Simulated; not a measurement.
# Magnetoresistance across the layers: Cu(111) / 2 Ni(111) / 7 Cu(111) / 2 Ni(111) / Cu(111)

Aim: conductance with parallel and antiparallel films against the spacer's thickness, first Cu(111) / 2 Ni(111) / 7 Cu(111) / 2 Ni(111) / Cu(111).

Method: plane-wave DFT, PBE, PAW files, collinear spin; ballistic transport by layer matching (Landauer), zero bias; PAW set soft_1.

**1. Set-up**

The cell holds 21 atoms: 17 Cu and 4 Ni. Its edges and angles: a = 2.556 Å, b = 2.556 Å, c = 43.215 Å, α = 90.0°, β = 90.0°, γ = 120.0°. It derives from Cu and Ni. Regions: lead, 10 atoms (10 Cu); films, 11 atoms (4 Ni and 7 Cu). The structure is stacked along c, and the current runs across the ab planes.

**2. Parallel, 7-layer spacer**

Two magnetic films with parallel starting moments sit in the lead. A narrow smearing and a dense mesh are used since the coupling energy is a small difference of large numbers. Energies from -0.27 to 0.27 eV in steps of 0.036 eV cover the slope of the Fermi function at 300 K, so the program can form a conductance.

Contents of input.yaml:

```yaml
crystal:
  lattice:
    - [2.5561627297, 0.0, 0.0]
    - [-1.2780813649, 2.2137018601, 0.0]
    - [0.0, 0.0, 43.2145952384]
  atoms:
    - { symbol: Cu, position: [0.0, 0.0, 0.0241480699] }
    - { symbol: Cu, position: [0.3333333333, 0.6666666667, 0.0724442096] }
    - { symbol: Cu, position: [0.6666666667, 0.3333333333, 0.1207403493] }
    - { symbol: Cu, position: [0.0, 0.0, 0.169036489] }
    - { symbol: Ni, position: [0.3333333333, 0.6666666667, 0.215555262], spin: 1.0 }
    - { symbol: Ni, position: [0.6666666667, 0.3333333333, 0.2602966682], spin: 1.0 }
    - { symbol: Cu, position: [0.0, 0.0, 0.3068154412] }
    - { symbol: Cu, position: [0.3333333333, 0.6666666667, 0.3551115809] }
    - { symbol: Cu, position: [0.6666666667, 0.3333333333, 0.4034077206] }
    - { symbol: Cu, position: [0.0, 0.0, 0.4517038603] }
    - { symbol: Cu, position: [0.3333333333, 0.6666666667, 0.5] }
    - { symbol: Cu, position: [0.6666666667, 0.3333333333, 0.5482961397] }
    - { symbol: Cu, position: [0.0, 0.0, 0.5965922794] }
    - { symbol: Ni, position: [0.3333333333, 0.6666666667, 0.6431110524], spin: 1.0 }
    - { symbol: Ni, position: [0.6666666667, 0.3333333333, 0.6878524586], spin: 1.0 }
    - { symbol: Cu, position: [0.0, 0.0, 0.7343712316] }
    - { symbol: Cu, position: [0.3333333333, 0.6666666667, 0.7826673713] }
    - { symbol: Cu, position: [0.6666666667, 0.3333333333, 0.830963511] }
    - { symbol: Cu, position: [0.0, 0.0, 0.8792596507] }
    - { symbol: Cu, position: [0.3333333333, 0.6666666667, 0.9275557904] }
    - { symbol: Cu, position: [0.6666666667, 0.3333333333, 0.9758519301] }
magnetization:
  spin_polarized: true
kpoints:
  mp_grid: { grid: [19, 19, 1] }
hamiltonian:
  xc: pbe
  pseudopotentials: { kind: paw, paw: { folder: soft_1 } }
scf:
  occupations: { method: fermi_dirac, width: 0.05 }
output:
  transmission:
    leads: [[0, 1]]
    kmesh: [28, 28]
    e_range: [-0.27, 0.27]
    de: 0.036
  write_potential: true
  write_density: true
  volumetric_format: npy
```

Command:

```
> dft run input.yaml --threads 8 --pin off --max-ram 15360MiB --backend cpu --events-out ev --progress --plain --runs-dir out
```

Numbers of over 12 decimals in the logs are rounded to 6 here.

Output:

```text
Engine: dft, x86_64-unknown-linux-gnu
Pseudopotentials: kind: paw
Pseudopotential: Cu, paw, valence charge 19, recommended cutoff 420 eV (normal), soft_1/Cu.paw
Pseudopotential: Ni, paw, valence charge 18, recommended cutoff 420 eV (normal), soft_1/Ni.paw
Functional definition: PBE
  parameter kappa = 0.804
  parameter beta = 0.066725
  exchange = pbe_x(kappa = kappa, mu = beta*pi^2/3)
  correlation = pbe_c(beta = beta)
Crystal: 21 atoms, lattice volume = 244.533 Å³
Basis set: ecut = 420 eV, 4891 PW (Γ)
Bands: 240, of which v1, the nominal top of the filled ones, is band 198 counted from 1 (197 counted from 0)
Symmetry: 12 space group operations
Space group: P-3m1 (ITA 164), of the structure as read, at distance tolerance 6.3e-5 Å
Magnetic group: BNS 164.85 (UNI 1315), of the structure as read, at distance tolerance 6.3e-5 Å
k-points: 40 of 361
Non-local potential: Cu, projectors of the file, l = 0: 3, l = 1: 2, l = 2: 3, l = 3: 1
Non-local potential: Ni, projectors of the file, l = 0: 3, l = 1: 2, l = 2: 3, l = 3: 1
PAW form: soft (Blöchl's): semilocal exchange-correlation on the pseudo side does not see the compensation charge
PAW one-centre angular grid: Cu, 590 points (default); XC on 64 Gauss nodes
PAW one-centre angular grid: Ni, 590 points (default); XC on 64 Gauss nodes
Initial density: superposition of atomic densities (chi_scale 0.1, normalization cell)
Starting moments: Σ|m| = 4 μB on 4 of 21 sites
Initial wavefunctions: pseudopotential atomic-orbital guess
Functional: x = pbe(κ = 0.804, μ = 0.219515), c = pbe(β = 0.066725)
SCF iter   1: F=—  HF=-135999.017803 eV  |F-HF|=—  |Δ(HF+E_count)|=         —  Δρ=1.72e-1 (↑1.53e-1 ↓1.72e-1)  dr2=4.12e2  dr2_m=6.67e0  M=0.313 μB ∫|m|=0.471 μB  β_m=0.30  ethr=3.10e-3  ⟨swp⟩=4.5  Hψ=58905  notcnv=0  defer=430
Mixer restart at iter 1: flushing history
preconditioner: auto → Kerker (q_TF=auto, 2.955 Å⁻¹)  [metal: Δε(μ)=0.003 eV  Ē_g=9.358 eV  σ=0.050 eV  W_gap=0.01  n_scr=106 (ndim 8)  ℏωp=35.8 eV  f_vac=0.000  D(μ)=11.07/eV (n_scr^D=68)]
spin=Collinear: Kerker preconditioning applied to the charge; magnetization (m = ρ↑ − ρ↓) channel mixes plain (no charge-response kernel on spin).
SCF iter   2: F=—  HF=-135990.950387 eV  |F-HF|=—  |Δ(HF+E_count)|=    8.07e0  Δρ=4.14e-2 (↑4.14e-2 ↓3.66e-2)  dr2=7.05e1  dr2_m=2.25e0  M=0.672 μB ∫|m|=0.874 μB  β_m=0.33  ethr=3.10e-3  ⟨swp⟩=2.5  Hψ=39035  notcnv=0  defer=2341
SCF iter   3: F=—  HF=-135988.549276 eV  |F-HF|=—  |Δ(HF+E_count)|=    2.40e0  Δρ=5.92e-2 (↑3.64e-2 ↓5.92e-2)  dr2=1.22e2  dr2_m=1.79e0  M=0.173 μB ∫|m|=0.326 μB  β_m=0.36  ethr=3.10e-3  ⟨swp⟩=2.2  Hψ=29052  notcnv=0  defer=2420
SCF iter   4: F=—  HF=-135987.231206 eV  |F-HF|=—  |Δ(HF+E_count)|=    1.32e0  Δρ=1.79e-2 (↑1.30e-2 ↓1.79e-2)  dr2=5.56e1  dr2_m=1.02e-1  M=0.110 μB ∫|m|=0.200 μB  β_m=0.35  ethr=3.10e-3  ⟨swp⟩=2.0  Hψ=22986  notcnv=0  defer=2424
SCF iter   5: F=—  HF=-135987.048632 eV  |F-HF|=—  |Δ(HF+E_count)|=   1.83e-1  Δρ=1.54e-2 (↑7.72e-3 ↓1.54e-2)  dr2=2.61e1  dr2_m=8.42e-2  M=0.128 μB ∫|m|=0.211 μB  β_m=0.33  ethr=3.10e-3  ⟨swp⟩=2.0  Hψ=22817  notcnv=0  defer=2436
SCF iter   6: F=—  HF=-135986.805071 eV  |F-HF|=—  |Δ(HF+E_count)|=   2.44e-1  Δρ=2.17e-2 (↑7.38e-3 ↓2.17e-2)  dr2=6.91e-1  dr2_m=4.23e-1  M=1.210 μB ∫|m|=1.362 μB  β_m=0.38  ethr=3.10e-3  ⟨swp⟩=2.0  Hψ=20012  notcnv=0  defer=2437
SCF iter   7: F=—  HF=-135986.879908 eV  |F-HF|=—  |Δ(HF+E_count)|=   7.48e-2  Δρ=1.52e-2 (↑6.53e-3 ↓1.52e-2)  dr2=4.21e-1  dr2_m=2.36e-1  M=1.343 μB ∫|m|=1.529 μB  β_m=0.65  ethr=1.75e-4  ⟨swp⟩=2.1  Hψ=22914  notcnv=0  defer=2424
SCF iter   8: F=—  HF=-135986.961919 eV  |F-HF|=—  |Δ(HF+E_count)|=   8.20e-2  Δρ=1.40e-2 (↑9.97e-3 ↓1.40e-2)  dr2=3.75e0  dr2_m=2.63e-2  M=1.385 μB ∫|m|=1.686 μB  β_m=0.54  ethr=1.07e-4  ⟨swp⟩=2.0  Hψ=31699  notcnv=0  defer=2424  recentre
SCF iter   9: F=—  HF=-135986.859742 eV  |F-HF|=—  |Δ(HF+E_count)|=   1.02e-1  Δρ=5.51e-3 (↑5.51e-3 ↓4.81e-3)  dr2=6.35e-2  dr2_m=5.06e-2  M=1.729 μB ∫|m|=2.036 μB  β_m=0.48  ethr=1.07e-4  ⟨swp⟩=2.0  Hψ=31437  notcnv=0  defer=2422
[...]
SCF iter  19: F=—  HF=-135986.854718 eV  |F-HF|=—  |Δ(HF+E_count)|=   3.85e-6  Δρ=1.33e-5 (↑1.17e-5 ↓1.33e-5)  dr2=4.61e-6  dr2_m=6.90e-8  M=1.851 μB ∫|m|=2.218 μB  β_m=0.51  ethr=2.33e-9  ⟨swp⟩=2.1  Hψ=33678  notcnv=0  defer=2416
SCF iter  20: F=—  HF=-135986.854718 eV  |F-HF|=—  |Δ(HF+E_count)|=   8.01e-8  Δρ=2.01e-5 (↑6.71e-6 ↓2.01e-5)  dr2=4.33e-6  dr2_m=1.81e-7  M=1.850 μB ∫|m|=2.218 μB  β_m=0.41  ethr=1.17e-9  ⟨swp⟩=1.0  Hψ=19201  notcnv=0  defer=2416
SCF iter  21: F=—  HF=-135986.854718 eV  |F-HF|=—  |Δ(HF+E_count)|=   5.17e-8  Δρ=6.64e-6 (↑3.40e-6 ↓6.64e-6)  dr2=1.47e-6  dr2_m=9.73e-9  M=1.850 μB ∫|m|=2.218 μB  β_m=0.47  ethr=1.10e-9  ⟨swp⟩=1.0  Hψ=19200  notcnv=0  defer=2416
SCF iter  22: F=—  HF=-135986.854718 eV  |F-HF|=—  |Δ(HF+E_count)|=   5.36e-9  Δρ=4.02e-6 (↑4.02e-6 ↓3.66e-6)  dr2=4.96e-7  dr2_m=6.64e-9  M=1.850 μB ∫|m|=2.218 μB  β_m=0.49  ethr=3.72e-10  ⟨swp⟩=1.0  Hψ=19200  notcnv=0  defer=2416
SCF iter  23: F=—  HF=-135986.854718 eV  |F-HF|=—  |Δ(HF+E_count)|=   1.02e-8  Δρ=4.69e-6 (↑3.51e-6 ↓4.69e-6)  dr2=1.75e-7  dr2_m=8.59e-9  M=1.850 μB ∫|m|=2.218 μB  β_m=0.43  ethr=1.26e-10  ⟨swp⟩=1.7  Hψ=19840  notcnv=0  defer=2416
SCF iter  24: F=—  HF=-135986.854718 eV  |F-HF|=—  |Δ(HF+E_count)|=   2.79e-9  Δρ=8.55e-7 (↑7.36e-7 ↓8.55e-7)  dr2=6.25e-8  dr2_m=9.92e-11  M=1.850 μB ∫|m|=2.218 μB  β_m=0.38  ethr=4.43e-11  ⟨swp⟩=2.0  Hψ=26350  notcnv=0  defer=2416
SCF iter  25: F=—  HF=-135986.854718 eV  |F-HF|=—  |Δ(HF+E_count)|=   1.72e-9  Δρ=1.10e-6 (↑4.17e-7 ↓1.10e-6)  dr2=3.48e-8  dr2_m=5.36e-10  M=1.851 μB ∫|m|=2.218 μB  β_m=0.35  ethr=1.58e-11  ⟨swp⟩=1.0  Hψ=19200  notcnv=0  defer=2416
SCF iter  26: F=—  HF=-135986.854718 eV  |F-HF|=—  |Δ(HF+E_count)|=   6.32e-9  Δρ=4.53e-6 (↑1.10e-6 ↓4.53e-6)  dr2=4.26e-7  dr2_m=7.51e-9  M=1.851 μB ∫|m|=2.218 μB  β_m=0.34  ethr=8.81e-12  ⟨swp⟩=1.0  Hψ=19200  notcnv=0  defer=2416
SCF iter  27: F=—  HF=-135986.854718 eV  |F-HF|=—  |Δ(HF+E_count)|=   1.22e-9  Δρ=3.61e-6 (↑9.19e-7 ↓3.61e-6)  dr2=2.82e-7  dr2_m=4.69e-9  M=1.851 μB ∫|m|=2.218 μB  β_m=0.41  ethr=8.81e-12  ⟨swp⟩=1.0  Hψ=19200  notcnv=0  defer=2416
SCF iter  28: F=-135986.854718 eV  HF=-135986.854718 eV  |F-HF|=8.98e-8  |Δ(HF+E_count)|=   1.54e-9  Δρ=2.05e-6 (↑5.04e-7 ↓2.05e-6)  dr2=9.09e-8  dr2_m=1.49e-9  M=1.851 μB ∫|m|=2.218 μB  ethr=8.81e-12  ⟨swp⟩=8.0  Hψ=76231  notcnv=0
SCF 1 converged in 28 iterations: F = -135986.854718 eV  dr2 = 9.09e-8
  greatest PAW one-centre occupation: 1.001 electrons in one spin orbital (limit 2), on the Ni atom at site 13 (counted from 0), in its partial waves of l = 1
transmission: 1008 of 10080 steps passed
transmission: 2016 of 10080 steps passed
[...]
transmission: 10080 of 10080 steps passed
SCF converged after 28 iterations
Magnetization: 1.8506 μB (198.4253 up, 196.5747 down)
Absolute magnetization: 2.2329 μB (∫|ρ↑−ρ↓|, with the PAW one-centre terms)
Spin contamination: 0.1458 ħ² per cell (⟨S²⟩ above its minimum at these occupations)
Per-site moments (μB) at R_I (Å): [(0.00173419, 1.054417), (-0.000428891, 1.054417), (-0.00110613, 1.054417), (-0.00100246, 1.028710), (0.493033, 1.003346), (0.496878, 1.003346), (4.343204967122951e-5, 1.028710), (-0.000621777, 1.054417), (0.000214734, 1.054417), (0.00278882, 1.054417), (0.000214734, 1.054417), (-0.000621777, 1.054417), (4.3432049671226733e-5, 1.028710), (0.496878, 1.003346), (0.493033, 1.003346), (-0.00100246, 1.028710), (-0.00110613, 1.054417), (-0.000428891, 1.054417), (0.00173419, 1.054417), (0.00114945, 1.054417), (0.00114945, 1.054417)]
Free energy (F): -135986.854718 eV
Harris-Foulkes:  -135986.854718 eV  (|F-HF|=8.98e-8)
Internal energy: -135986.737834 eV  (E = F + TS)
E sigma→0 (E₀):  -135986.796276 eV
Entropy (-TS):   -0.116884 eV (-5.566 meV/atom)
Fermi energy:    16.592469 eV
--- Per-component energies (eV) ---
  E_band       = -7404.068883
  E_kinetic    = 5807.906788
  E_local      = -87612.077172  (includes V_loc(G=0)·N_el)
  E_nonlocal   = 14653.928738
  E_hartree    = 38417.874279
  E_xc         = -1624.591987
  E_vxc        = -2097.317980  (∫ρ·V_xc dr)
  E_paw        = -37477.847936  (= ΣΔE_a)
  E_vpaw       = -14992.288372  (= ΣTr[D̂ρ^β])
  E_aug_tail   = 0.020806  (compensation charges beyond the density's cutoff)
  E_ewald      = -68151.951351
  E_smearing   = -0.116884  (= −TS)
  E_closure    = -0.000000  (closes the sum)
  Σ components = -135986.854718   (vs F -135986.854718, Δ=0.00e0)
--- Band table (eV; the first three rows and the last of 80) ---
  k-point 0 ↑: bands = [... 194 lower, 14.9752, 14.9752, 14.9807, 14.9807, 15.0034, 15.0788, 15.5474, 15.5474, ... 38 higher]
  k-point 1 ↑: bands = [... 194 lower, 14.9781, 14.9901, 14.9923, 15.1222, 15.3315, 15.4152, 15.5413, 15.5440, ... 38 higher]
  k-point 2 ↑: bands = [... 194 lower, 15.0188, 15.0699, 15.1298, 15.3449, 15.4087, 15.5391, 15.5391, 15.6375, ... 38 higher]
  k-point 39 ↓: bands = [... 194 lower, 19.5939, 19.6392, 19.9181, 20.0430, 20.1815, 20.2686, 20.3215, 20.3680, ... 38 higher]
--- Transmission ---
  basis      : 55 plane waves across, 63 finite elements along
  points     : 80, standing for a mesh of 28 x 28
  filling    : by the input's occupations and mesh, since the crystals that have channels conduct as metals do. If one of these is a semiconductor, that mesh has misplaced its level
  energies   : 16 from -0.270000 to 0.270000 eV about the Fermi level, 0.036000 eV apart; the leads are filled to 0.000000 eV, and channels, transmission and decay are at 0.018000 eV
  crystal 0  : Cu1, at the sites [0, 1], period 2.0871 Å, over 20.87 Å; its Hamiltonian steps by up to 6.7 meV
    offset         : up to 0.0000 Å between an atom of the period and one for which it stands
    filled         : 18.3 meV over the level at which it is neutral
    channels       : 7.844388e-1 up, 7.844388e-1 down
    conductance    : 1.0799e15 S/m² at 300 K; may be off by some 0.0 % by where its bands' edges are placed, 3.5 % from the k-mesh, 0.3 % from the distance to neutral
    slowest decay  : 0.0450 /Å at (0.0714, 0.0357)
  junction   : crystal 0 to crystal 0, -1.39 to 39.74 Å
    transmission   : 5.747282e-1 up, 3.399252e-1 down
    conductance    : 6.6043e14 S/m² at 300 K (7.0151e14 on every other point, 6.5879e14 on every other energy)
    error estimate : 0.2 % from the energy spacing and 0.0 % from band edges of the leads and from resonances (wavevectors taken as independent; lower de), 3.9 % from the k-mesh, 5.0 % from the steps of its leads' Hamiltonians or their offsets (lay more layers), 0.4 % from the distance to neutral
    resistance     : 4.9278e-4 Ω µm² beyond half of each lead's own
```

Run time: 3.7 min. Hardware: 8 threads of Intel Xeon at 2.70GHz, shared host; peak memory 4.7 GiB; 25 min of CPU time.

The column dr2 measures how far the density is from self-consistency, as an energy; F and HF (Harris–Foulkes) agree once it is small.

This step gave:

- free energy: -135986.8547 eV
- energy at zero smearing: -135986.7963 eV
- Fermi energy: 16.59 eV
- magnetization: 1.851 μB
- absolute magnetization: 2.233 μB
- cell area: 5.659 Å²
- step of the lead's potential: 6.7 meV
- ballistic conductance of the lead: 1.08e15 S/m²
- estimated errors of the lead's conductance: 0, 3.5, 0.3 % (band edges, k-mesh, distance from neutral)
- lead conductance per cell: 0.7887 G₀
- conductance of the junction: 6.60e14 S/m²
- junction conductance per cell: 0.4823 G₀
- estimated errors of the junction's conductance: 0.2, 0, 3.9, 5, 0.4 % (energy step, band edges, k-mesh, leads' steps, distance from neutral)
- area resistance that the stack adds (contact term taken off, spin by spin): 0.4928 fΩ m²

Per spin. Table of transmission, zone mean by energy, zero at the Fermi level:

```tsv
energy (eV)	T up	T down
-0.270	0.550	0.537
-0.234	0.587	0.556
-0.198	0.616	0.556
-0.162	0.613	0.561
-0.126	0.608	0.510
-0.090	0.590	0.471
-0.054	0.591	0.409
-0.018	0.573	0.346
0.018	0.575	0.340
0.054	0.590	0.439
0.090	0.603	0.481
0.126	0.612	0.472
0.162	0.620	0.467
0.198	0.633	0.479
0.234	0.657	0.511
0.270	0.648	0.519
```

Per spin. Open channels, zone mean, lead up = lead down against energy, zero at the Fermi level:

```tsv
energy (eV)	open channels, zone mean, lead up = lead down
-0.270	0.784
-0.234	0.784
-0.198	0.784
-0.162	0.784
-0.126	0.800
-0.090	0.800
-0.054	0.800
-0.018	0.784
0.018	0.784
0.054	0.784
0.090	0.800
0.126	0.800
0.162	0.800
0.198	0.807
0.234	0.838
0.270	0.838
```

Transmission over k1 and k2. At -0.0180 eV from the Fermi level (the log's summary may quote the solved energy on the other side of it), spin up.

Values, 12 rows by 16 columns, each cell a mean:
```
0.87 0.87 0.73 0.36 0.17 0.20 0.59 0.86 0.92 0.48 0.01 0.00 0.00 0.00 0.00 0.03
0.27 0.80 0.99 1.00 1.00 1.00 1.00 1.00 0.94 0.81 0.17 0.00 0.00 0.00 0.00 0.00
0.03 0.40 1.00 0.99 0.98 1.00 1.00 0.99 0.99 0.99 0.57 0.03 0.00 0.00 0.00 0.00
0.04 0.31 1.00 1.00 0.99 0.89 0.85 0.86 0.92 0.99 1.00 0.75 0.12 0.02 0.00 0.00
0.44 0.71 1.00 1.00 0.98 0.80 0.44 0.24 0.41 0.80 0.97 1.00 0.90 0.61 0.39 0.14
0.94 0.87 0.99 0.99 0.98 0.83 0.26 0.00 0.00 0.21 0.75 0.96 0.99 0.99 0.88 0.87
0.70 0.72 0.85 0.98 0.99 0.96 0.80 0.25 0.01 0.00 0.59 0.87 0.99 1.00 0.96 0.82
0.05 0.02 0.14 0.33 0.84 1.00 0.98 0.89 0.61 0.56 0.77 0.88 1.00 1.00 0.89 0.25
0.00 0.00 0.00 0.01 0.08 0.64 1.00 0.99 0.96 0.94 0.95 0.98 0.98 1.00 0.86 0.03
0.00 0.00 0.00 0.00 0.00 0.06 0.64 0.99 1.00 1.00 1.00 1.00 1.00 1.00 0.93 0.31
0.22 0.00 0.00 0.00 0.00 0.00 0.28 0.86 0.94 0.95 0.80 0.71 0.73 0.91 0.89 0.81
0.77 0.33 0.04 0.00 0.00 0.00 0.15 0.81 0.92 0.78 0.18 0.03 0.04 0.21 0.58 0.93
```
Columns: k1 (b1) from -0.5 to 0.464; rows upwards: k2 (b2) from -0.5 to 0.464.

Open channels over k1 and k2. At -0.0180 eV from the Fermi level (the log's summary may quote the solved energy on the other side of it), spin up.

Ten even steps from '0' (0.00) to '9' (1.00), each cell a mean:
```
9999999999999999990000000079
9999999999999999990000000005
9999999999999999996000000000
9999999999999999999800000000
9999999999999999999992000000
9999999999999999999999500000
9999999999999999999999970000
9999999999998899999999999111
9999999999960066999999999999
9999999999900000499999999999
9999999999970000099999999999
9999999999992000009999999999
9999999999999440049999999999
9333999999999996699999999999
9000199999999999999999999999
9000007999999999999999999999
9000000599999999999999999999
9000000029999999999999999999
9000000000899999999999999999
9300000000099999999999999999
9950000000099999999999999999
9997777777799999999999999999
```
Columns: k1 (b1) from -0.5 to 0.464; rows upwards: k2 (b2) from -0.5 to 0.464.

The lead's potential steps by 6.7 meV from period to period, small in itself. The program estimates the junction's conductance to 3.9 % from the k-mesh, 0.4 % from the leads' distance from neutral and 5 % from their steps.

By hand: 1/G − 1/G_lead = 1/0.6604 − 1/1.080 = 0.588 fΩ m² with G in 10¹⁵ S/m²; the program, which takes the two spins apart, gives 0.493.

[end of part 1 of 3]

[Logs are printed without paths, hosts, clocks, repeated set-up lines and the standing remarks that a program may print on its own settings, such as how far it seeks lower states.]

[Hosts, paths, dates, database ids (printed as entryN), source tags and the programs' standing remarks are cut or masked in the printed files.]
